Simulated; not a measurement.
The crystal is MgI2 (1T monolayer).

The cell holds 3 atoms: 1 Mg and 2 I. Its edges and angles: a = 4.072 Å, b = 4.072 Å, c = 29.900 Å, α = 90.0°, β = 90.0°, γ = 120.0°. It derives from I2Mg1. Vacuum lies along c.

```
Mg I
1.0
     4.07224    0.00000    0.00000
    -2.03612    3.52666    0.00000
     0.00000    0.00000   29.90000
Mg I
1 2
Cartesian
  0.0000 0.0000 14.9500
  0.0000 2.3511 16.6293
  2.0361 1.1756 13.2707
```

The structure was relaxed with PBEsol-D3(BJ). The runs that relaxed it are not among those shown. Spin-orbit coupling is left out unless a run names it. PAW set soft_2, made with PBE.

Gaps computed with an electronic-structure code without a self-energy: PBEsol 3.59 eV and HSE06 4.60 eV.

What gap should G0W0 on PBEsol give (3×3×1 mesh, 510 empty bands, screening to 65 eV, default PAW files)?

About 6.03 eV: on its mesh the run moves the gap from 4.04 eV by +1.99 eV. Among the scalar-relativistic levels given, HSE06 is nearest (−1.43 eV). Bands and cutoff are finite, so the gap is not at the basis limit. The miss can reach some tenths of an eV and take either sign; the mesh is an error of its own. The mesh in the plane is coarse for a sheet; gap and any exciton binding can still move on denser ones. The many-body steps are scalar-relativistic: spin-orbit coupling is not in them.

Measured cost of the runs behind these results (MgI2, 3 atoms, cutoff 420 eV), all on 8 threads of Arm Neoverse V1, shared host:

| run | level | k-mesh | empty bands | screening cutoff | frequencies | wall time |
| --- | --- | --- | --- | --- | --- | --- |
| SCF and bands | PBEsol | 6×6×1 | – | – | – | 2.6 s |
| G0W0 | PBEsol | 3×3×1 | 510 | 65 eV | contour deformation | 31 s |
| SCF and bands | HSE06 | 3×3×1 | – | – | – | 22 s |

[Paths, hosts, dates, memory and timing lines, banners, echoed tables and standing remarks are left out of the program output.]

[Logs are printed without paths, hosts, clocks, repeated set-up lines and the standing remarks that a program may print on its own settings, such as how far it seeks lower states.]

[Runs of the session that timed out or met a known fault of the program may be left out.]

[Cells called generated may have been cut or substituted from an entry of the Crystallography Open Database or the Materials Project.]

[Hosts, paths, dates, database ids (printed as entryN), source tags and the programs' standing remarks are cut or masked in the printed files.]
